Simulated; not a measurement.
Records of electronic-structure calculations.

**BiAs (model cell, started as zinc blende): from the cell to its phonons**

It takes space group F-43m (No. 216, cubic). The conventional cell has a = 6.598 Å, b = 6.598 Å, c = 6.598 Å, α = 90.00°, β = 90.00°, γ = 90.00°. Nearest to Bi lie 4 As at 2.86 Å. Nearest to As lie 4 Bi at 2.86 Å. Farther neighbours are not listed.

```
Bi As
1.0
     0.00000    3.29920    3.29920
     3.29920    0.00000    3.29920
     3.29920    3.29920    0.00000
Bi As
1 1
Cartesian
  0.0000 0.0000 0.0000
  1.6496 1.6496 1.6496
```

| Property | Result |
| --- | --- |
| method | DFT PBEsol, scalar-relativistic, plane waves, PAW |
| program | unnamed code |
| settings of one run | cutoff 420 eV, 12×12×12 k-mesh, 4×4×4 q-mesh, Methfessel-Paxton occupations, smearing width 0.15 eV |
| cost | 2 runs, 10 min in all on 4 threads of Arm Neoverse V1, shared host (the runs of this entry) |
| notes | The structure was built from a prototype and need not be the compound’s stable phase. The program’s warnings: eigensolver not converged, phonon interpolation lacks quadrupole term and vibrations at or below zero. With no gap, or one that is small against the smearing, the frequencies hang on the k mesh and the smearing, most of all near Kohn anomalies. Spin-orbit coupling is left out, which can matter for the heavy elements here. A phonon run warned that its eigensolver left some bands unconverged in a pass. The starting cell was built on a prototype and not taken from a measurement, so the phase need not exist. These are harmonic frequencies at zero temperature: anharmonic shifts, linewidths and thermal expansion are left out. |
| space group (within 0.01 Å) | F-43m |
| volume per atom | 35.9 Å³ |
| electronic character | no gap on this mesh |
| highest optical mode at the zone centre (no LO-TO term) | 158 cm⁻¹ |
| lowest optical zone-centre mode | 158 cm⁻¹ |
| lowest mode on the q mesh (acoustic modes at Γ apart) | -35.7 cm⁻¹ |
| highest frequency on the path or at a solved wavevector | 158 cm⁻¹ |
| imaginary modes on the 4×4×4 q mesh | yes |

Modes are clearly imaginary (beyond 10i cm⁻¹) at 5 of the 8 irreducible wavevectors, most at q = (0, 0.25, 0.25) (35.7i cm⁻¹), so this structure is not a minimum of the energy. The optical modes at Γ form one degenerate level at 158 cm⁻¹.

[Logs are printed without paths, hosts, clocks, repeated set-up lines and the standing remarks that a program may print on its own settings, such as how far it seeks lower states.]

[Hosts, paths, dates, database ids (printed as entryN), source tags and the programs' standing remarks are cut or masked in the printed files.]
